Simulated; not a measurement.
Records of electronic-structure calculations. Some values are withheld and marked by numbers in brackets.

```json
{"subject": "Electron–phonon scattering in ZnPt in the L10 ordering", "lattice_ang": [[2.8298, -0.0, 0.0], [-0.0, 2.8298, 0.0], [0.0, 0.0, 3.4868]], "atoms": [["Pt", 0.0, 1.0, 0.0], ["Zn", 0.5, 0.5, 0.5]], "method": "DFT PBEsol, scalar-relativistic, plane waves, PAW", "program": "unnamed code", "settings_of_one_run": "cutoff 420 eV, 9×9×9 k-mesh, Methfessel-Paxton occupations, smearing width 0.2 eV, 16×16×12 scattering mesh, 3×3×3 q-mesh", "cost": "10 runs, 14 min in all on 4 threads of Arm Neoverse V1, shared host (the runs of this entry)", "notes": "The structure was built from a prototype and need not be the compound’s stable phase. The resistivity is not converged: the component that moves most changes by 33 % between the two finest meshes at 300 K. No spin–orbit coupling, which matters for Pt. The structure is a hand-built model. In the run quoted no mode is imaginary at the wavevectors of the 3×3×3 mesh; wavevectors off that mesh are interpolated. Only scattering by harmonic phonons counts; impurities, grain boundaries and thermal expansion are left out. The structure was built by hand as an ordered model, and its stability against other phases was not tested.", "results": {"run": "PBEsol, q 3×3×3, k 9×9×9, scattering 16×16×12", "coupling_constant_lambda": "0.149", "log_mean_phonon_energy_omega_log": "12.2 meV", "states_at_the_fermi_level": "0.220 states/eV/spin/cell", "resistivity_at_300_k": "[1]", "drude_plasma_energy": "6.73, 6.73, 8.65 eV (xx, yy, zz)", "resistivity_times_mean_free_path": "12.5, 12.5, 8.11 × 10⁻¹⁶ Ω m² (xx, yy, zz)", "hall_coefficient_at_300_k": "0.15, 0.15, 20 (field along x, y, z) × 10⁻¹¹ m³/C", "change_between_its_two_finest_scattering_meshes": "λ 2 %, resistivity at 300 K 33 %", "time_of_that_run": "10 min"}}
```

**Question.** What are the withheld values?

[1] resistivity at 300 K (ZnPt in the L10 ordering): 3.62, 3.62, 2.53 μΩ cm (xx, yy, zz). The high-temperature form ρ = 2π k_B T λ_tr/(ħ ε₀ ω_p²) gives 3.86 μΩ cm along x at 300 K, against 3.62 from the Boltzmann equation.

[Logs are printed without paths, hosts, clocks, repeated set-up lines and the standing remarks that a program may print on its own settings, such as how far it seeks lower states.]

[Hosts, paths, dates, database ids (printed as entryN), source tags and the programs' standing remarks are cut or masked in the printed files.]
